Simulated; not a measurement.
Records of electronic-structure calculations. Some values are withheld and marked by numbers in brackets.

```xyz
7
Lattice="2.885 0.000 0.000 0.000 2.885 0.000 0.000 0.000 30.240" Properties=species:S:1:pos:R:3 subject="How Au(100) screens a field" method="plane-wave DFT, LDA, built-in PAW (and 1 further level or step)" program="unnamed code" settings_of_one_run="cutoff 420 eV, 18×18×1 k-mesh, Fermi-Dirac occupations, smearing width 0.1 eV, metal Au, face 100, 7 layers" cost="10 runs, 7.3 min in all on 4 threads of Arm Neoverse V1, shared host (the runs of this entry)" notes="The program’s warnings: xc potential rough in thin density. The atoms are held at bulk positions with the tabulated experimental lattice constant." work_function="5.50 eV" image_plane_upper_face="[1]" induced_electrons_on_the_upper_face_over_eps_0e="-0.998" equivalent_conductor_thickness_p_eps_0ae="15.1 Å" inner_field_over_outer_field="7.4e-4"
Au    0.000    0.000    9.000
Au    1.442    1.442   11.040
Au    0.000    0.000   13.080
Au    1.442    1.442   15.120
Au    0.000    0.000   17.160
Au    1.442    1.442   19.200
Au    0.000    0.000   21.240
```

**Question.** What are the withheld values?

[1] image plane, upper face (Au(100)): 1.44 Å. The induced charge has its centre 1.44 Å outside the outermost atoms; this is the plane from which a capacitor's gap or an image potential counts.

[Logs are printed without paths, hosts, clocks, repeated set-up lines and the standing remarks that a program may print on its own settings, such as how far it seeks lower states.]

[Hosts, paths, dates, database ids (printed as entryN), source tags and the programs' standing remarks are cut or masked in the printed files.]

[Maps of the electrostatic potential energy from the program leave out the sawtooth potential of an applied field or a dipole correction, so their vacuum need not be flat; planar profiles and work functions include it.]
